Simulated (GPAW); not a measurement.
## Work function of a 9-layer slab of Cu(110) at several levels

Aim: the work function of both faces of a 9-layer slab of Cu(110), and its spread over functionals and bases.

Program: GPAW 26.7.0. Level of theory: GPAW, PAW setups; slab in vacuum, relaxation, in the first sound run; inputs show where later runs differ. Results are calculated unless marked as measured.

## (1) Starting point

The cell holds 9 atoms: 9 Cu. Its edges and angles: a = 3.610 Å, b = 2.553 Å, c = 26.211 Å, α = 90.0°, β = 90.0°, γ = 90.0°. Vacuum lies along c.

As a file:

```cif
data_structure
_symmetry_space_group_name_H-M 'P 1'
_symmetry_Int_Tables_number 1
_cell_length_a 3.6100
_cell_length_b 2.5527
_cell_length_c 26.2106
_cell_angle_alpha 90.000
_cell_angle_beta 90.000
_cell_angle_gamma 90.000
_cell_volume 241.53
loop_
_atom_site_label
_atom_site_type_symbol
_atom_site_fract_x
_atom_site_fract_y
_atom_site_fract_z
_atom_site_occupancy
Cu1 Cu 0.00000 0.00000 0.30522 1
Cu2 Cu 0.50000 0.50000 0.35391 1
Cu3 Cu 0.00000 0.00000 0.40261 1
Cu4 Cu 0.50000 0.50000 0.45130 1
Cu5 Cu 0.00000 0.00000 0.50000 1
Cu6 Cu 0.50000 0.50000 0.54870 1
Cu7 Cu 0.00000 0.00000 0.59739 1
Cu8 Cu 0.50000 0.50000 0.64609 1
Cu9 Cu 0.00000 0.00000 0.69478 1
```

## (2) Relaxation

Forces are removed first; all later runs use this geometry. The lowest 4 atoms are held at bulk positions and keep their forces.

The input, run.py:

```python
import json
import numpy as np
from ase import Atoms
from ase.constraints import FixAtoms
from ase.optimize import BFGS
from gpaw import GPAW, PW

slab = Atoms(
    ['Cu', 'Cu', 'Cu', 'Cu', 'Cu', 'Cu', 'Cu', 'Cu', 'Cu'],
    positions=[
        [0.00000, 0.00000, 8.00000],
        [1.80500, 1.27633, 9.27633],
        [0.00000, 0.00000, 10.55266],
        [1.80500, 1.27633, 11.82898],
        [0.00000, 0.00000, 13.10531],
        [1.80500, 1.27633, 14.38164],
        [0.00000, 0.00000, 15.65797],
        [1.80500, 1.27633, 16.93429],
        [0.00000, 0.00000, 18.21062]],
    cell=[[3.61, 0.0, 0.0], [0.0, 2.55266, 0.0], [0.0, 0.0, 26.21062]],
    pbc=[True, True, False])

slab.calc = GPAW(mode=PW(400), xc='PBE', kpts={'size': (9, 12, 1), 'gamma': True},
                 occupations={'name': 'fermi-dirac', 'width': 0.1}, nbands='160%',
                 convergence={'density': 1e-05}, maxiter=200,
                 poissonsolver={'dipolelayer': 'xy'},
                 symmetry={'tolerance': 1e-3, 'extra_ids': [1, 1, 1, 1, 0, 0, 0, 0, 0]}, txt='slab.txt')
result = {}
slab.set_constraint(FixAtoms([0, 1, 2, 3]))
path = []
opt = BFGS(slab, maxstep=0.2)
opt.attach(lambda: path.append((slab.get_potential_energy(), slab.positions.tolist(), slab.get_forces().tolist())))
result['relaxed'] = bool(opt.run(fmax=0.03, steps=40))
result['path'] = path
energy = slab.get_potential_energy()
fermi = slab.calc.get_fermi_level()
v = slab.calc.get_electrostatic_potential().mean((0, 1)) - fermi
n = slab.calc.get_pseudo_density().mean((0, 1))
L = slab.cell[2, 2]
z = np.arange(len(v)) * L / len(v)
low, high = slab.positions[:, 2].min(), slab.positions[:, 2].max()
below, above = np.interp([low - 5.8, high + 5.8], z, v)
slopes = [np.interp(x, z, np.gradient(v, z)) for x in (low - 5.8, high + 5.8)]
eps = np.array([[slab.calc.get_eigenvalues(k, s) for k in range(len(slab.calc.get_ibz_k_points()))]
                for s in range(slab.calc.get_number_of_spins())]) - fermi
top, bottom = eps[eps < 0].max(), eps[eps > 0].min()
dipole = slab.get_dipole_moment()[2]
print(f'energy {energy:.4f} eV, Fermi level {fermi:.4f} eV, dipole {dipole:.5f} e A')
print(f'potential 5.8 A off the faces, from the Fermi level: lower {below:.4f} eV, upper {above:.4f} eV')
print(f'slope of the potential there: lower {slopes[0]:.5f}, upper {slopes[1]:.5f} eV/A')
print(f'nearest levels on the mesh: {top:.4f} and {bottom:.4f} eV')
print('magnetic moment', round(slab.get_magnetic_moment(), 3))
result.update(energy=energy, fermi=fermi, dipole=dipole, below=below, above=above, slopes=slopes, edges=[top, bottom],
              z=z.tolist(), v=v.tolist(), n=n.tolist(), positions=slab.positions.tolist(),
              forces=slab.get_forces(apply_constraint=False).tolist(), moments=slab.get_magnetic_moments().tolist())
json.dump(result, open('result.json', 'w'))
```

Run with:

```console
$ OMP_NUM_THREADS=1 OPENBLAS_NUM_THREADS=1 python run.py
```

The program printed:

```text
Step          Energy          fmax
BFGS:    0      -30.126923        0.404587
BFGS:    1      -30.130115        0.366123
BFGS:    2      -30.144296        0.086833
BFGS:    3      -30.144415        0.076232
BFGS:    4      -30.145028        0.031427
BFGS:    5      -30.145177        0.043536
BFGS:    6      -30.145258        0.043782
BFGS:    7      -30.145531        0.041800
BFGS:    8      -30.145913        0.056344
BFGS:    9      -30.146223        0.053785
BFGS:   10      -30.146439        0.038033
BFGS:   11      -30.146505        0.026035
energy -30.0992 eV, Fermi level 1.1557 eV, dipole -0.00105 e A
potential 5.8 A off the faces, from the Fermi level: lower 4.2998 eV, upper 4.3241 eV
slope of the potential there: lower -0.00020, upper 0.00019 eV/A
nearest levels on the mesh: -0.0127 and 0.0021 eV
magnetic moment 0.0
```

It took 57 min on 1 thread of Arm Neoverse V2, shared host; peak memory 0.43 GiB.

Step by step:

```csv
step,energy less that of the first step (eV),largest force (eV/Å)
1,0.0000,0.4046
2,-0.0032,0.3661
3,-0.0171,0.0868
4,-0.0173,0.0762
5,-0.0178,0.0314
6,-0.0179,0.0435
7,-0.0179,0.0438
8,-0.0181,0.0418
9,-0.0183,0.0563
10,-0.0184,0.0538
11,-0.0185,0.0380
12,-0.0186,0.0260
```

The atoms that moved most (Å):

```csv
atom,dx,dy,dz,length
Cu8,0.000,0.000,0.093,0.093
Cu7,0.000,0.000,0.036,0.036
Cu6,0.000,0.000,0.034,0.034
Cu5,0.000,0.000,0.023,0.023
Cu9,0.000,0.000,-0.006,0.006
```

Final coordinates:

```xyz
9
Lattice="3.6100 0.0000 0.0000 0.0000 2.5527 0.0000 0.0000 0.0000 26.2106" Properties=species:S:1:pos:R:3
Cu    0.0000    0.0000    8.0000
Cu    1.8050    1.2763    9.2763
Cu    0.0000    0.0000   10.5527
Cu    1.8050    1.2763   11.8290
Cu    0.0000    0.0000   13.1282
Cu    1.8050    1.2763   14.4157
Cu    0.0000    0.0000   15.6942
Cu    1.8050    1.2763   17.0268
Cu    0.0000    0.0000   18.2046
```

This step gave:

- dipole along the normal: -0.001045 e·Å
- levels nearest the Fermi level on the mesh: -0.01267, 0.002126 eV from the Fermi level
- upper work function: 4.324 eV
- lower work function: 4.300 eV

The electrostatic potential energy of an electron (without an applied field's), less the Fermi level, planar mean oscillates, so the rows of the table below give means over windows of 1.26 Å about each position, cut where the curve ends. Its maxima inside the range that stand out by 2 % of the span (Å: eV): 8.6: -5.05, 10.0: -5.31, 11.2: -5.23, 12.5: -4.91, 13.7: -5.10, 15.1: -5.23, 16.4: -4.54, 17.6: -6.38. Its minima: 8.1: -10.4, 9.3: -11.0, 10.6: -11.1, 11.8: -11.1, 13.1: -11.0, 14.5: -11.0, 15.7: -11.0, 17.1: -11.1, 18.1: -10.7.

Electrostatic potential energy of an electron (without an applied field's), less the Fermi level, planar mean against z; means over each step:

```csv
z (Å),"electrostatic potential energy of an electron (without an applied field's), less the Fermi level, planar mean (eV)"
0.63,4.30
1.89,4.30
3.15,4.30
4.41,4.29
5.67,4.20
6.93,1.81
8.19,-7.42
9.45,-8.10
10.71,-8.13
11.97,-8.01
13.23,-8.01
14.49,-8.08
15.75,-7.93
17.01,-8.26
18.27,-7.04
19.53,3.03
20.79,4.27
22.05,4.32
23.31,4.32
24.57,4.32
25.83,4.32
```

The pseudo valence density, planar mean oscillates, so the rows of the table below give means over windows of 1.26 Å about each position, cut where the curve ends. Its maxima inside the range that stand out by 2 % of the span (Å: e/Å³): 8.0: 1.52, 9.2: 1.54, 10.5: 1.52, 11.7: 1.49, 13.2: 1.49, 14.5: 1.54, 15.7: 1.55, 17.0: 1.55, 18.2: 1.52. Its minima: 8.6: 0.463, 9.9: 0.469, 11.1: 0.479, 12.6: 0.475, 13.8: 0.465, 15.1: 0.462, 16.4: 0.421, 17.6: 0.537.

Pseudo valence density, planar mean against z; means over each step:

z (Å), pseudo valence density, planar mean (e/Å³) and a bar:
```
     4.41       0.00 
     5.67       0.00 
     6.93       0.12 ####
     8.19       0.91 #############################
     9.45       0.94 ##############################
    10.71       0.94 ##############################
    11.97       0.93 #############################
    13.23       0.93 #############################
    14.49       0.94 ##############################
    15.75       0.93 #############################
    17.01       0.95 ##############################
    18.27       0.88 ############################
    19.53       0.05 ##
    20.79       0.00 
    22.05       0.00
```

The relaxation lowered the energy of the cell by 0.0186 eV (energies extrapolated to zero smearing; the optimiser's log prints free energies). The largest force left on a free atom is 0.026 eV/Å.

## (3) Plane waves, PBE

The work function is the vacuum plateau of the electrostatic potential less the Fermi level; a dipole layer lets the two faces have plateaus of their own.

This step: GPAW, PAW setups; slab in vacuum (GPAW 26.7.0).

Changes to run.py since step 2:

```diff
@@ -3,4 +3,2 @@
 from ase import Atoms
-from ase.constraints import FixAtoms
-from ase.optimize import BFGS
 from gpaw import GPAW, PW
@@ -14,7 +12,7 @@
         [1.80500, 1.27633, 11.82898],
-        [0.00000, 0.00000, 13.10531],
-        [1.80500, 1.27633, 14.38164],
-        [0.00000, 0.00000, 15.65797],
-        [1.80500, 1.27633, 16.93429],
-        [0.00000, 0.00000, 18.21062]],
+        [0.00000, 0.00000, 13.12820],
+        [1.80500, 1.27633, 14.41571],
+        [-0.00000, -0.00000, 15.69422],
+        [1.80500, 1.27633, 17.02683],
+        [-0.00000, -0.00000, 18.20456]],
     cell=[[3.61, 0.0, 0.0], [0.0, 2.55266, 0.0], [0.0, 0.0, 26.21062]],
@@ -26,10 +24,4 @@
                  poissonsolver={'dipolelayer': 'xy'},
-                 symmetry={'tolerance': 1e-3, 'extra_ids': [1, 1, 1, 1, 0, 0, 0, 0, 0]}, txt='slab.txt')
+                 symmetry={'tolerance': 1e-3}, txt='slab.txt')
 result = {}
-slab.set_constraint(FixAtoms([0, 1, 2, 3]))
-path = []
-opt = BFGS(slab, maxstep=0.2)
-opt.attach(lambda: path.append((slab.get_potential_energy(), slab.positions.tolist(), slab.get_forces().tolist())))
-result['relaxed'] = bool(opt.run(fmax=0.03, steps=40))
-result['path'] = path
 energy = slab.get_potential_energy()
```

The program printed:

```text
energy -30.0992 eV, Fermi level 1.1556 eV, dipole -0.00128 e A
potential 5.8 A off the faces, from the Fermi level: lower 4.2999 eV, upper 4.3240 eV
slope of the potential there: lower -0.00010, upper 0.00016 eV/A
nearest levels on the mesh: -0.0126 and 0.0021 eV
magnetic moment 0.0
```

The job ended after 10 min (1 thread; peak memory 0.42 GiB).

Numbers from this step:

| Property | Result |
| --- | --- |
| dipole along the normal | -0.001275 e·Å |
| levels nearest the Fermi level on the mesh | -0.01261, 0.002114 eV from the Fermi level |

The electrostatic potential energy of an electron (without an applied field's), less the Fermi level, planar mean oscillates, so the rows of the table below give means over windows of 1.26 Å about each position, cut where the curve ends. Its maxima inside the range that stand out by 2 % of the span (Å: eV): 8.6: -5.05, 10.0: -5.31, 11.2: -5.23, 12.5: -4.91, 13.7: -5.10, 15.1: -5.23, 16.4: -4.54, 17.6: -6.38. Its minima: 8.1: -10.4, 9.3: -11.0, 10.6: -11.1, 11.8: -11.1, 13.1: -11.0, 14.5: -11.0, 15.7: -11.0, 17.1: -11.1, 18.1: -10.7.

Table of electrostatic potential energy of an electron (without an applied field's), less the Fermi level, planar mean by z; means over each step:

z (Å), electrostatic potential energy of an electron (without an applied field's), less the Fermi level, planar mean (eV) and a bar from the least value:
```
     0.63        4.3 ##############################
     1.89        4.3 ##############################
     3.15        4.3 ##############################
     4.41        4.3 ##############################
     5.67        4.2 ##############################
     6.93        1.8 ########################
     8.19       -7.4 ##
     9.45       -8.1 
    10.71       -8.1 
    11.97       -8.0 #
    13.23       -8.0 #
    14.49       -8.1 
    15.75       -7.9 #
    17.01       -8.3 
    18.27       -7.0 ###
    19.53        3.0 ###########################
    20.79        4.3 ##############################
    22.05        4.3 ##############################
    23.31        4.3 ##############################
    24.57        4.3 ##############################
    25.83        4.3 ##############################
```

The pseudo valence density, planar mean oscillates, so the rows of the table below give means over windows of 1.26 Å about each position, cut where the curve ends. Its maxima inside the range that stand out by 2 % of the span (Å: e/Å³): 8.0: 1.52, 9.2: 1.54, 10.5: 1.52, 11.7: 1.49, 13.2: 1.49, 14.5: 1.54, 15.7: 1.55, 17.0: 1.55, 18.2: 1.52. Its minima: 8.6: 0.463, 9.9: 0.469, 11.1: 0.479, 12.6: 0.475, 13.8: 0.465, 15.1: 0.462, 16.4: 0.421, 17.6: 0.537.

Pseudo valence density, planar mean against z; means over each step:

```csv
z (Å),"pseudo valence density, planar mean (e/Å³)"
4.41,1.5e-4
5.67,0.00361
6.93,0.116
8.19,0.906
9.45,0.938
10.71,0.940
11.97,0.933
13.23,0.935
14.49,0.938
15.75,0.929
17.01,0.951
18.27,0.881
19.53,0.0528
20.79,0.00191
22.05,8.2e-5
```

Force by atom:

```csv
atom,x (eV/Å),y (eV/Å),z (eV/Å),size
Cu1,0.000,0.000,0.267,0.267
Cu2,0.000,0.000,-0.402,0.402
Cu3,0.000,0.000,0.037,0.037
Cu4,0.000,0.000,0.113,0.113
Cu5,0.000,0.000,-0.027,0.027
Cu6,0.000,0.000,-0.004,0.004
Cu7,0.000,0.000,-0.026,0.026
Cu8,0.000,0.000,0.019,0.019
Cu9,0.000,0.000,0.022,0.022
```

The potential is flat to 1.6e-4 eV/Å where it is read, so the vacuum is wide enough.

## (4) OptPBE vdW: xc = "optPBE-vdW"

The same geometry under optPBE-vdW, to see how far the functional moves the levels against the vacuum (the van der Waals functionals take revPBE setups).

Changes to run.py since step 3:

```diff
@@ -20,3 +20,3 @@
 
-slab.calc = GPAW(mode=PW(400), xc='PBE', kpts={'size': (9, 12, 1), 'gamma': True},
+slab.calc = GPAW(mode=PW(400), xc='optPBE-vdW', kpts={'size': (9, 12, 1), 'gamma': True},
                  occupations={'name': 'fermi-dirac', 'width': 0.1}, nbands='160%',
```

The program printed:

```text
energy -125.9211 eV, Fermi level 1.0875 eV, dipole -0.00118 e A
potential 5.8 A off the faces, from the Fermi level: lower 4.4695 eV, upper 4.4920 eV
slope of the potential there: lower -0.00015, upper 0.00017 eV/A
nearest levels on the mesh: -0.0037 and 0.0082 eV
magnetic moment 0.0
```

Elapsed: 12 min, on 1 thread; peak memory 0.56 GiB.

This step gave:

* dipole along the normal: -0.001185 e·Å
* levels nearest the Fermi level on the mesh: -0.003682, 0.008201 eV from the Fermi level
* upper work function: 4.492 eV
* lower work function: 4.470 eV

The electrostatic potential energy of an electron (without an applied field's), less the Fermi level, planar mean oscillates, so the rows of the table below give means over windows of 1.26 Å about each position, cut where the curve ends. Its maxima inside the range that stand out by 2 % of the span (Å: eV): 8.6: -5.10, 10.0: -5.37, 11.2: -5.28, 12.5: -4.96, 13.7: -5.15, 15.1: -5.28, 16.4: -4.61, 17.6: -6.42. Its minima: 8.1: -10.4, 9.3: -11.1, 10.6: -11.1, 11.8: -11.1, 13.1: -11.1, 14.5: -11.0, 15.7: -11.0, 17.1: -11.2, 18.1: -10.7.

Electrostatic potential energy of an electron (without an applied field's), less the Fermi level, planar mean against z; means over each step:

```csv
z (Å),"electrostatic potential energy of an electron (without an applied field's), less the Fermi level, planar mean (eV)"
0.63,4.47
1.89,4.47
3.15,4.47
4.41,4.46
5.67,4.34
6.93,1.86
8.19,-7.44
9.45,-8.15
10.71,-8.17
11.97,-8.05
13.23,-8.05
14.49,-8.12
15.75,-7.97
17.01,-8.31
18.27,-7.04
19.53,3.10
20.79,4.42
22.05,4.49
23.31,4.49
24.57,4.49
25.83,4.49
```

The pseudo valence density, planar mean oscillates, so the rows of the table below give means over windows of 1.26 Å about each position, cut where the curve ends. Its maxima inside the range that stand out by 2 % of the span (Å: e/Å³): 8.0: 1.52, 9.2: 1.54, 10.5: 1.52, 11.7: 1.49, 13.2: 1.50, 14.5: 1.54, 15.7: 1.55, 17.0: 1.55, 18.2: 1.52. Its minima: 8.6: 0.461, 9.9: 0.467, 11.1: 0.477, 12.6: 0.473, 13.8: 0.463, 15.1: 0.461, 16.4: 0.420, 17.6: 0.535.

The pseudo valence density, planar mean by z; means over each step:

```csv
z (Å),"pseudo valence density, planar mean (e/Å³)"
3.15,1.2e-5
4.41,2.1e-4
5.67,0.00390
6.93,0.116
8.19,0.906
9.45,0.938
10.71,0.940
11.97,0.933
13.23,0.935
14.49,0.938
15.75,0.929
17.01,0.950
18.27,0.881
19.53,0.0527
20.79,0.00214
22.05,1.2e-4
```

Force by atom:

```csv
atom,x (eV/Å),y (eV/Å),z (eV/Å),size
Cu1,0.000,0.000,-0.084,0.084
Cu2,0.000,0.000,-0.461,0.461
Cu3,0.000,0.000,0.050,0.050
Cu4,0.000,0.000,0.124,0.124
Cu5,0.000,0.000,-0.029,0.029
Cu6,0.000,0.000,0.002,0.002
Cu7,0.000,0.000,-0.039,0.039
Cu8,0.000,0.000,0.055,0.055
Cu9,0.000,0.000,0.390,0.390
```

The upper face's work function is 4.492 eV, against 4.324 eV in the first plane-wave PBE run at this geometry.

## (5) Self-consistent run

The same geometry under vdW-DF2, to see how far the functional moves the levels against the vacuum (the van der Waals functionals take revPBE setups).

Changes to run.py since step 4:

```diff
@@ -20,3 +20,3 @@
 
-slab.calc = GPAW(mode=PW(400), xc='optPBE-vdW', kpts={'size': (9, 12, 1), 'gamma': True},
+slab.calc = GPAW(mode=PW(400), xc='vdW-DF2', kpts={'size': (9, 12, 1), 'gamma': True},
                  occupations={'name': 'fermi-dirac', 'width': 0.1}, nbands='160%',
```

The program printed:

```text
gpaw.KohnShamConvergenceError
```

Wall time 37 min (1 thread); peak memory 0.56 GiB.

No converged result was reached; the numbers in the log don't describe the system.

## (6) Self-consistent run: xc = "revPBE"

The same geometry under revPBE, to see how far the functional moves the levels against the vacuum.

Changes to run.py since step 5:

```diff
@@ -20,3 +20,3 @@
 
-slab.calc = GPAW(mode=PW(400), xc='vdW-DF2', kpts={'size': (9, 12, 1), 'gamma': True},
+slab.calc = GPAW(mode=PW(400), xc='revPBE', kpts={'size': (9, 12, 1), 'gamma': True},
                  occupations={'name': 'fermi-dirac', 'width': 0.1}, nbands='160%',
```

The program printed:

```text
energy -26.6719 eV, Fermi level 1.2905 eV, dipole -0.00133 e A
potential 5.8 A off the faces, from the Fermi level: lower 4.1407 eV, upper 4.1658 eV
slope of the potential there: lower -0.00019, upper 0.00014 eV/A
nearest levels on the mesh: -0.0160 and 0.0006 eV
magnetic moment 0.0
```

The job ended after 8 min (1 thread; peak memory 0.42 GiB).

This step gave:

| Property | Result |
| --- | --- |
| dipole along the normal | -0.001325 e·Å |
| levels nearest the Fermi level on the mesh | -0.01601, 5.50e-4 eV from the Fermi level |
| upper work function | 4.166 eV |
| lower work function | 4.141 eV |

The electrostatic potential energy of an electron (without an applied field's), less the Fermi level, planar mean oscillates, so the rows of the table below give means over windows of 1.26 Å about each position, cut where the curve ends. Its maxima inside the range that stand out by 2 % of the span (Å: eV): 8.6: -5.16, 10.0: -5.42, 11.2: -5.34, 12.5: -5.02, 13.7: -5.21, 15.1: -5.34, 16.4: -4.66, 17.6: -6.49. Its minima: 8.1: -10.5, 9.3: -11.1, 10.6: -11.2, 11.8: -11.2, 13.1: -11.1, 14.5: -11.1, 15.7: -11.1, 17.1: -11.2, 18.1: -10.8.

Electrostatic potential energy of an electron (without an applied field's), less the Fermi level, planar mean against z; means over each step:

```csv
z (Å),"electrostatic potential energy of an electron (without an applied field's), less the Fermi level, planar mean (eV)"
0.63,4.14
1.89,4.14
3.15,4.14
4.41,4.14
5.67,4.04
6.93,1.67
8.19,-7.53
9.45,-8.21
10.71,-8.23
11.97,-8.11
13.23,-8.11
14.49,-8.18
15.75,-8.04
17.01,-8.37
18.27,-7.15
19.53,2.88
20.79,4.11
22.05,4.16
23.31,4.17
24.57,4.17
25.83,4.16
```

The upper face's work function is 4.166 eV, against 4.324 eV in the first plane-wave PBE run at this geometry.

## (7) Self-consistent run: xc = "LDA"

The same geometry under LDA, to see how far the functional moves the levels against the vacuum.

Changes to run.py since step 6:

```diff
@@ -20,3 +20,3 @@
 
-slab.calc = GPAW(mode=PW(400), xc='revPBE', kpts={'size': (9, 12, 1), 'gamma': True},
+slab.calc = GPAW(mode=PW(400), xc='LDA', kpts={'size': (9, 12, 1), 'gamma': True},
                  occupations={'name': 'fermi-dirac', 'width': 0.1}, nbands='160%',
```

The program printed:

```text
energy -38.1540 eV, Fermi level 0.7599 eV, dipole -0.00128 e A
potential 5.8 A off the faces, from the Fermi level: lower 4.6571 eV, upper 4.6814 eV
slope of the potential there: lower -0.00007, upper 0.00013 eV/A
nearest levels on the mesh: -0.0013 and 0.0040 eV
magnetic moment 0.0
```

Wall time 12 min (1 thread); peak memory 0.42 GiB.

This step gave:

```
dipole along the normal                    : -0.001278 e·Å
levels nearest the Fermi level on the mesh : -0.001314, 0.003981 eV from the Fermi level
upper work function                        : 4.681 eV
lower work function                        : 4.657 eV
```

The upper face's work function is 4.681 eV, against 4.324 eV in the first plane-wave PBE run at this geometry.

(Continued in part 2 of 2.)

[Logs are printed without paths, hosts, clocks, repeated set-up lines and the standing remarks that a program may print on its own settings, such as how far it seeks lower states.]

[Hosts, paths, dates, database ids (printed as entryN), source tags and the programs' standing remarks are cut or masked in the printed files.]
